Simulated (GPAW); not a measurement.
**Work function of Y2NOS MXene monolayer at several levels**

Aim: the work function of both faces of Y2NOS MXene monolayer, and its spread over functionals and bases.

Program: GPAW 26.7.0. Level of theory: GPAW, PAW setups; layer in a repeated cell with vacuum, relaxation of atoms and in-plane cell, in the first sound run; inputs show where later runs differ. Results are calculated unless marked as measured.

### Step 1. Starting point

The cell holds 5 atoms: 1 S, 2 Y, 1 N and 1 O. Its edges and angles: a = 3.406 Å, b = 3.406 Å, c = 23.947 Å, α = 90.0°, β = 90.0°, γ = 120.0°. Vacuum lies along c.

### Step 2. Relaxation

The atoms are relaxed first, since the surface dipole, and with it the work function, follows the positions of the outer layers.

Input file run.py:

```python
import json
import numpy as np
from ase import Atoms
from ase.filters import FrechetCellFilter
from ase.optimize import BFGS
from gpaw import GPAW, PW

slab = Atoms(
    ['S', 'Y', 'N', 'Y', 'O'],
    positions=[
        [-0.00000, 1.96661, 9.00000],
        [1.70313, 0.98330, 10.93651],
        [0.00000, 0.00000, 12.28053],
        [-0.00000, 1.96661, 13.62455],
        [1.70313, 0.98330, 14.94718]],
    cell=[[3.40626, 0.0, 0.0], [-1.70313, 2.94991, 0.0], [0.0, 0.0, 23.9472]],
    pbc=[True, True, True])

slab.calc = GPAW(mode=PW(600), xc='PBE', kpts={'size': (9, 9, 1), 'gamma': True},
                 occupations={'name': 'fermi-dirac', 'width': 0.05}, nbands='160%',
                 convergence={'density': 1e-05}, maxiter=200,
                 symmetry={'tolerance': 1e-3}, txt='slab.txt')
result = {}
# The in-plane cell is free; stress needs a cell that repeats along all three vectors
path = []
opt = BFGS(FrechetCellFilter(slab, mask=[1, 1, 0, 0, 0, 1]), maxstep=0.2)
opt.attach(lambda: path.append((slab.get_potential_energy(), slab.positions.tolist(), slab.get_forces().tolist())))
result['relaxed'] = bool(opt.run(fmax=0.02, steps=45))
result['path'] = path
result['cell'] = slab.cell.tolist()
print('in-plane lattice', slab.cell.cellpar().round(4)[[0, 1, 5]])
energy = slab.get_potential_energy()
fermi = slab.calc.get_fermi_level()
v = slab.calc.get_electrostatic_potential().mean((0, 1)) - fermi
n = slab.calc.get_pseudo_density().mean((0, 1))
L = slab.cell[2, 2]
z = np.arange(len(v)) * L / len(v)
low, high = slab.positions[:, 2].min(), slab.positions[:, 2].max()
below, above = np.interp([low - 6.8, high + 6.8], z, v)
slopes = [np.interp(x, z, np.gradient(v, z)) for x in (low - 6.8, high + 6.8)]
eps = np.array([[slab.calc.get_eigenvalues(k, s) for k in range(len(slab.calc.get_ibz_k_points()))]
                for s in range(slab.calc.get_number_of_spins())]) - fermi
top, bottom = eps[eps < 0].max(), eps[eps > 0].min()
dipole = slab.get_dipole_moment()[2]
print(f'energy {energy:.4f} eV, Fermi level {fermi:.4f} eV, dipole {dipole:.5f} e A')
print(f'potential 6.8 A off the faces, from the Fermi level: lower {below:.4f} eV, upper {above:.4f} eV')
print(f'slope of the potential there: lower {slopes[0]:.5f}, upper {slopes[1]:.5f} eV/A')
print(f'nearest levels on the mesh: {top:.4f} and {bottom:.4f} eV')
print('magnetic moment', round(slab.get_magnetic_moment(), 3))
result.update(energy=energy, fermi=fermi, dipole=dipole, below=below, above=above, slopes=slopes, edges=[top, bottom],
              z=z.tolist(), v=v.tolist(), n=n.tolist(), positions=slab.positions.tolist(),
              forces=slab.get_forces(apply_constraint=False).tolist(), moments=slab.get_magnetic_moments().tolist())
json.dump(result, open('result.json', 'w'))
```

Started as:

```console
$ OMP_NUM_THREADS=1 OPENBLAS_NUM_THREADS=1 python run.py
```

Output:

```text
Step          Energy          fmax
BFGS:    0      -34.775285        5.743826
BFGS:    1      -35.407102        4.350372
BFGS:    2      -36.269654        1.056895
BFGS:    3      -36.321522        0.908018
BFGS:    4      -36.354900        0.669151
BFGS:    5      -36.417170        0.316044
BFGS:    6      -36.423753        0.256948
BFGS:    7      -36.451969        0.203524
BFGS:    8      -36.454160        0.189634
BFGS:    9      -36.462402        0.116646
BFGS:   10      -36.465815        0.081431
BFGS:   11      -36.466435        0.028233
BFGS:   12      -36.466014        0.006746
in-plane lattice [  3.4904   3.4904 120.    ]
energy -36.4589 eV, Fermi level -2.4770 eV, dipole 0.09687 e A
potential 6.8 A off the faces, from the Fermi level: lower 6.8266 eV, upper 6.4971 eV
slope of the potential there: lower 0.06945, upper 0.06956 eV/A
nearest levels on the mesh: -0.0507 and 0.1015 eV
magnetic moment 0.0
```

Wall time 14 min (1 thread of Arm Neoverse V1, shared host); peak memory 0.47 GiB.

This step gave:

```
dipole along the normal                    : 0.09687 e·Å
levels nearest the Fermi level on the mesh : -0.05066, 0.1015 eV from the Fermi level
```

The electrostatic potential energy of an electron (without an applied field's), less the Fermi level, planar mean oscillates, so the rows of the table below give means over windows of 0.5 Å about each position, cut where the curve ends. Its maxima inside the range that stand out by 2 % of the span (Å: eV): 9.92: -0.115, 11.80: -5.65, 12.74: 0.339. Its minima: 9.07: -13.5, 11.03: -17.2, 12.14: -8.26, 13.94: -17.2.

Electrostatic potential energy of an electron (without an applied field's), less the Fermi level, planar mean against z; means over each step:

| z (Å) | electrostatic potential energy of an electron (without an applied field's), less the Fermi level, planar mean (eV) |
| --- | --- |
| 0.0 | 6.68 |
| 0.5 | 6.71 |
| 1.0 | 6.74 |
| 1.5 | 6.78 |
| 2.0 | 6.81 |
| 2.5 | 6.84 |
| 3.0 | 6.88 |
| 3.5 | 6.91 |
| 4.0 | 6.95 |
| 4.5 | 6.98 |
| 5.0 | 7.02 |
| 5.5 | 7.05 |
| 6.0 | 7.08 |
| 6.5 | 7.11 |
| 7.0 | 7.08 |
| 7.5 | 6.81 |
| 8.0 | 5.37 |
| 8.5 | -0.883 |
| 9.0 | -11.5 |
| 9.5 | -4.49 |
| 10.0 | -0.831 |
| 10.5 | -7.96 |
| 11.0 | -16.1 |
| 11.5 | -9.55 |
| 12.0 | -6.96 |
| 12.5 | -2.53 |
| 13.0 | -1.16 |
| 13.5 | -10.1 |
| 14.0 | -16.2 |
| 14.5 | -12.3 |
| 15.0 | -2.01 |
| 15.5 | 4.52 |
| 16.0 | 5.81 |
| 16.5 | 6.09 |
| 17.0 | 6.17 |
| 17.5 | 6.22 |
| 18.0 | 6.26 |
| 18.5 | 6.29 |
| 19.0 | 6.33 |
| 19.5 | 6.36 |
| 20.0 | 6.40 |
| 20.5 | 6.43 |
| 21.0 | 6.47 |
| 21.5 | 6.50 |
| 22.0 | 6.54 |
| 22.5 | 6.57 |
| 23.0 | 6.61 |
| 23.5 | 6.64 |

The pseudo valence density, planar mean oscillates, so the rows of the table below give means over windows of 1 Å about each position, cut where the curve ends. Its maxima inside the range that stand out by 2 % of the span (Å: e/Å³): 8.7: 0.343, 9.4: 0.368, 11.1: 0.864, 12.0: 0.570, 14.0: 0.977. Its minima: 9.1: 0.307, 10.1: 0.228, 11.6: 0.538, 13.0: 0.234.

Table of pseudo valence density, planar mean by z; means over each step:

| z (Å) | pseudo valence density, planar mean (e/Å³) |
| --- | --- |
| 5 | 1.1e-5 |
| 6 | 2.4e-4 |
| 7 | 0.00594 |
| 8 | 0.115 |
| 9 | 0.330 |
| 10 | 0.288 |
| 11 | 0.704 |
| 12 | 0.541 |
| 13 | 0.325 |
| 14 | 0.869 |
| 15 | 0.490 |
| 16 | 0.0258 |
| 17 | 9.9e-4 |
| 18 | 4.3e-5 |

The relaxation lowered the energy of the cell by 1.70 eV (energies extrapolated to zero smearing; the optimiser's log prints free energies). The largest force left on a free atom is 0.0067 eV/Å.

### Step 3. The slab's potential

With the geometry fixed, the planar mean of the potential gives the vacuum level on each side.

This step: GPAW, PAW setups; slab in vacuum (GPAW 26.7.0).

The cell differs from the one that the last finished run ended in (c 23.947 → 23.604 Å).

Edit run.py of step 2 so:

```diff
@@ -3,4 +3,2 @@
 from ase import Atoms
-from ase.filters import FrechetCellFilter
-from ase.optimize import BFGS
 from gpaw import GPAW, PW
@@ -10,23 +8,16 @@
     positions=[
-        [-0.00000, 1.96661, 9.00000],
-        [1.70313, 0.98330, 10.93651],
-        [0.00000, 0.00000, 12.28053],
-        [-0.00000, 1.96661, 13.62455],
-        [1.70313, 0.98330, 14.94718]],
-    cell=[[3.40626, 0.0, 0.0], [-1.70313, 2.94991, 0.0], [0.0, 0.0, 23.9472]],
-    pbc=[True, True, True])
+        [0.00000, 2.01518, 9.00000],
+        [1.74519, 1.00759, 10.98418],
+        [0.00000, 0.00000, 12.13010],
+        [0.00000, 2.01518, 13.86663],
+        [1.74519, 1.00759, 14.60400]],
+    cell=[[3.49039, 0.0, 0.0], [-1.74519, 3.02277, 0.0], [0.0, 0.0, 23.604]],
+    pbc=[True, True, False])
 
-slab.calc = GPAW(mode=PW(600), xc='PBE', kpts={'size': (9, 9, 1), 'gamma': True},
+slab.calc = GPAW(mode=PW(500), xc='PBE', kpts={'size': (9, 9, 1), 'gamma': True},
                  occupations={'name': 'fermi-dirac', 'width': 0.05}, nbands='160%',
                  convergence={'density': 1e-05}, maxiter=200,
+                 poissonsolver={'dipolelayer': 'xy'},
                  symmetry={'tolerance': 1e-3}, txt='slab.txt')
 result = {}
-# The in-plane cell is free; stress needs a cell that repeats along all three vectors
-path = []
-opt = BFGS(FrechetCellFilter(slab, mask=[1, 1, 0, 0, 0, 1]), maxstep=0.2)
-opt.attach(lambda: path.append((slab.get_potential_energy(), slab.positions.tolist(), slab.get_forces().tolist())))
-result['relaxed'] = bool(opt.run(fmax=0.02, steps=45))
-result['path'] = path
-result['cell'] = slab.cell.tolist()
-print('in-plane lattice', slab.cell.cellpar().round(4)[[0, 1, 5]])
 energy = slab.get_potential_energy()
```

Output:

```text
energy -35.6885 eV, Fermi level -2.3912 eV, dipole 0.06963 e A
potential 6.8 A off the faces, from the Fermi level: lower 7.2351 eV, upper 6.0369 eV
slope of the potential there: lower -0.00051, upper 0.00027 eV/A
nearest levels on the mesh: -0.0503 and 0.1012 eV
magnetic moment 0.0
```

Run time: 73 s. Hardware: 1 thread; peak memory 0.26 GiB.

Numbers from this step:

```yaml
dipole_along_the_normal: 0.06963 e·Å
levels_nearest_the_fermi_level_on_the_mesh: -0.05033, 0.1012 eV from the Fermi level
upper_work_function: 6.037 eV
lower_work_function: 7.235 eV
```

The electrostatic potential energy of an electron (without an applied field's), less the Fermi level, planar mean oscillates, so the rows of the table below give means over windows of 1 Å about each position, cut where the curve ends. Its maxima inside the range that stand out by 2 % of the span (Å: eV): 0.6: 7.24, 9.8: -0.110, 11.8: -5.76, 12.7: 0.346. Its minima: 9.0: -13.4, 11.0: -17.2, 12.1: -8.30, 13.9: -17.2.

Electrostatic potential energy of an electron (without an applied field's), less the Fermi level, planar mean against z; means over each step:

| z (Å) | electrostatic potential energy of an electron (without an applied field's), less the Fermi level, planar mean (eV) |
| --- | --- |
| 0 | 7.01 |
| 1 | 7.24 |
| 2 | 7.24 |
| 3 | 7.23 |
| 4 | 7.23 |
| 5 | 7.23 |
| 6 | 7.23 |
| 7 | 7.12 |
| 8 | 4.54 |
| 9 | -8.50 |
| 10 | -2.40 |
| 11 | -13.7 |
| 12 | -6.16 |
| 13 | -2.89 |
| 14 | -14.9 |
| 15 | -2.20 |
| 16 | 5.66 |
| 17 | 6.02 |
| 18 | 6.03 |
| 19 | 6.04 |
| 20 | 6.04 |
| 21 | 6.04 |
| 22 | 6.04 |
| 23 | 6.10 |

The pseudo valence density, planar mean oscillates, so the rows of the table below give means over windows of 1 Å about each position, cut where the curve ends. Its maxima inside the range that stand out by 2 % of the span (Å: e/Å³): 8.7: 0.343, 9.3: 0.364, 11.0: 0.874, 11.9: 0.568, 14.0: 0.977. Its minima: 9.1: 0.314, 10.0: 0.227, 11.7: 0.540, 12.8: 0.243.

The pseudo valence density, planar mean by z; means over each step:

| z (Å) | pseudo valence density, planar mean (e/Å³) |
| --- | --- |
| 5 | 1.2e-5 |
| 6 | 2.8e-4 |
| 7 | 0.00681 |
| 8 | 0.125 |
| 9 | 0.333 |
| 10 | 0.293 |
| 11 | 0.709 |
| 12 | 0.533 |
| 13 | 0.337 |
| 14 | 0.878 |
| 15 | 0.458 |
| 16 | 0.0222 |
| 17 | 9.1e-4 |
| 18 | 4.2e-5 |

Force by atom:

| atom | x (eV/Å) | y (eV/Å) | z (eV/Å) | size |
| --- | --- | --- | --- | --- |
| S1 | 0.0000 | 0.0000 | -0.0042 | 0.0042 |
| Y2 | 0.0000 | 0.0000 | -0.0309 | 0.0309 |
| N3 | 0.0000 | 0.0000 | 0.0054 | 0.0054 |
| Y4 | 0.0000 | 0.0000 | -0.0484 | 0.0484 |
| O5 | 0.0000 | 0.0000 | -0.0723 | 0.0723 |

The potential is flat to 5.1e-4 eV/Å where it is read, so the vacuum is wide enough.

### Step 4. Self-consistent run: xc = "revPBE"

The same geometry under revPBE, to see how far the functional moves the levels against the vacuum.

Edit run.py of step 3 so:

```diff
@@ -16,3 +16,3 @@
 
-slab.calc = GPAW(mode=PW(500), xc='PBE', kpts={'size': (9, 9, 1), 'gamma': True},
+slab.calc = GPAW(mode=PW(500), xc='revPBE', kpts={'size': (9, 9, 1), 'gamma': True},
                  occupations={'name': 'fermi-dirac', 'width': 0.05}, nbands='160%',
```

Output:

```text
energy -34.1726 eV, Fermi level -2.2893 eV, dipole 0.07343 e A
potential 6.8 A off the faces, from the Fermi level: lower 7.1565 eV, upper 5.8931 eV
slope of the potential there: lower -0.00051, upper 0.00027 eV/A
nearest levels on the mesh: -0.0497 and 0.0991 eV
magnetic moment 0.0
```

Wall time 73 s (1 thread); peak memory 0.26 GiB.

Numbers from this step:

```
dipole along the normal                    : 0.07343 e·Å
levels nearest the Fermi level on the mesh : -0.04969, 0.09905 eV from the Fermi level
upper work function                        : 5.893 eV
lower work function                        : 7.157 eV
```

The electrostatic potential energy of an electron (without an applied field's), less the Fermi level, planar mean oscillates, so the rows of the table below give means over windows of 1 Å about each position, cut where the curve ends. Its maxima inside the range that stand out by 2 % of the span (Å: eV): 0.6: 7.16, 9.8: -0.176, 11.8: -5.84, 12.7: 0.253. Its minima: 9.0: -13.4, 11.0: -17.3, 12.1: -8.39, 13.9: -17.3.

The electrostatic potential energy of an electron (without an applied field's), less the Fermi level, planar mean by z; means over each step:

z (Å), electrostatic potential energy of an electron (without an applied field's), less the Fermi level, planar mean (eV) and a bar from the least value:
```
        0        6.9 ##############################
        1        7.2 ##############################
        2        7.2 ##############################
        3        7.2 ##############################
        4        7.2 ##############################
        5        7.2 ##############################
        6        7.1 ##############################
        7        7.0 ##############################
        8        4.5 ##########################
        9       -8.6 #########
       10       -2.5 #################
       11      -13.8 ##
       12       -6.2 ############
       13       -3.0 ################
       14      -15.0 
       15       -2.3 #################
       16        5.5 ############################
       17        5.9 ############################
       18        5.9 ############################
       19        5.9 ############################
       20        5.9 ############################
       21        5.9 ############################
       22        5.9 ############################
       23        6.0 ############################
```

The pseudo valence density, planar mean oscillates, so the rows of the table below give means over windows of 1 Å about each position, cut where the curve ends. Its maxima inside the range that stand out by 2 % of the span (Å: e/Å³): 8.7: 0.343, 9.3: 0.364, 11.0: 0.874, 11.9: 0.568, 14.0: 0.977. Its minima: 9.1: 0.314, 10.0: 0.226, 11.7: 0.540, 12.8: 0.243.

The pseudo valence density, planar mean by z; means over each step:

| z (Å) | pseudo valence density, planar mean (e/Å³) |
| --- | --- |
| 5 | 1.2e-5 |
| 6 | 2.8e-4 |
| 7 | 0.00671 |
| 8 | 0.125 |
| 9 | 0.333 |
| 10 | 0.293 |
| 11 | 0.709 |
| 12 | 0.533 |
| 13 | 0.336 |
| 14 | 0.879 |
| 15 | 0.458 |
| 16 | 0.0220 |
| 17 | 9.0e-4 |
| 18 | 4.4e-5 |

Force by atom:

| atom | x (eV/Å) | y (eV/Å) | z (eV/Å) | size |
| --- | --- | --- | --- | --- |
| S1 | 0.000 | 0.000 | -0.114 | 0.114 |
| Y2 | 0.000 | 0.000 | -0.096 | 0.096 |
| N3 | 0.000 | 0.000 | 0.015 | 0.015 |
| Y4 | 0.000 | 0.000 | -0.062 | 0.062 |
| O5 | 0.000 | 0.000 | 0.068 | 0.068 |

The upper face's work function is 5.893 eV, against 6.037 eV in the first plane-wave PBE run at this geometry.

### Step 5. Self-consistent run: xc = "LDA"

The same geometry under LDA, to see how far the functional moves the levels against the vacuum.

Edit run.py of step 4 so:

```diff
@@ -16,3 +16,3 @@
 
-slab.calc = GPAW(mode=PW(500), xc='revPBE', kpts={'size': (9, 9, 1), 'gamma': True},
+slab.calc = GPAW(mode=PW(500), xc='LDA', kpts={'size': (9, 9, 1), 'gamma': True},
                  occupations={'name': 'fermi-dirac', 'width': 0.05}, nbands='160%',
```

Output:

```text
energy -39.1801 eV, Fermi level -2.6635 eV, dipole 0.06065 e A
potential 6.8 A off the faces, from the Fermi level: lower 7.4250 eV, upper 6.3807 eV
slope of the potential there: lower -0.00052, upper 0.00027 eV/A
nearest levels on the mesh: -0.0519 and 0.1069 eV
magnetic moment 0.0
```

Elapsed: 71 s, on 1 thread; peak memory 0.26 GiB.

Numbers from this step:

```
dipole along the normal                    : 0.06065 e·Å
levels nearest the Fermi level on the mesh : -0.05193, 0.1069 eV from the Fermi level
upper work function                        : 6.381 eV
lower work function                        : 7.425 eV
```

The electrostatic potential energy of an electron (without an applied field's), less the Fermi level, planar mean oscillates, so the rows of the table below give means over windows of 1 Å about each position, cut where the curve ends. Its maxima inside the range that stand out by 2 % of the span (Å: eV): 0.6: 7.43, 9.8: 0.134, 11.8: -5.48, 12.7: 0.675. Its minima: 9.0: -13.2, 11.0: -16.9, 12.1: -8.02, 13.9: -16.9.

Table of electrostatic potential energy of an electron (without an applied field's), less the Fermi level, planar mean by z; means over each step:

| z (Å) | electrostatic potential energy of an electron (without an applied field's), less the Fermi level, planar mean (eV) |
| --- | --- |
| 0 | 7.23 |
| 1 | 7.43 |
| 2 | 7.43 |
| 3 | 7.42 |
| 4 | 7.42 |
| 5 | 7.42 |
| 6 | 7.42 |
| 7 | 7.31 |
| 8 | 4.70 |
| 9 | -8.31 |
| 10 | -2.13 |
| 11 | -13.4 |
| 12 | -5.87 |
| 13 | -2.54 |
| 14 | -14.6 |
| 15 | -1.89 |
| 16 | 6.01 |
| 17 | 6.36 |
| 18 | 6.38 |
| 19 | 6.38 |
| 20 | 6.38 |
| 21 | 6.38 |
| 22 | 6.38 |
| 23 | 6.43 |

The upper face's work function is 6.381 eV, against 6.037 eV in the first plane-wave PBE run at this geometry.

### Step 6. Self-consistent run: xc = "RPBE"

The same geometry under RPBE, to see how far the functional moves the levels against the vacuum.

Edit run.py of step 5 so:

```diff
@@ -16,3 +16,3 @@
 
-slab.calc = GPAW(mode=PW(500), xc='LDA', kpts={'size': (9, 9, 1), 'gamma': True},
+slab.calc = GPAW(mode=PW(500), xc='RPBE', kpts={'size': (9, 9, 1), 'gamma': True},
                  occupations={'name': 'fermi-dirac', 'width': 0.05}, nbands='160%',
```

Output:

```text
energy -33.9326 eV, Fermi level -2.2794 eV, dipole 0.07406 e A
potential 6.8 A off the faces, from the Fermi level: lower 7.1617 eV, upper 5.8875 eV
slope of the potential there: lower -0.00050, upper 0.00027 eV/A
nearest levels on the mesh: -0.0495 and 0.0983 eV
magnetic moment 0.0
```

It took 72 s on 1 thread; peak memory 0.26 GiB.

Numbers from this step:

```yaml
dipole_along_the_normal: 0.07406 e·Å
levels_nearest_the_fermi_level_on_the_mesh: -0.04946, 0.09832 eV from the Fermi level
upper_work_function: 5.887 eV
lower_work_function: 7.162 eV
```

The upper face's work function is 5.887 eV, against 6.037 eV in the first plane-wave PBE run at this geometry.

(Part 1 of 2 ends here.)

[Logs are printed without paths, hosts, clocks, repeated set-up lines and the standing remarks that a program may print on its own settings, such as how far it seeks lower states.]

[Hosts, paths, dates, database ids (printed as entryN), source tags and the programs' standing remarks are cut or masked in the printed files.]
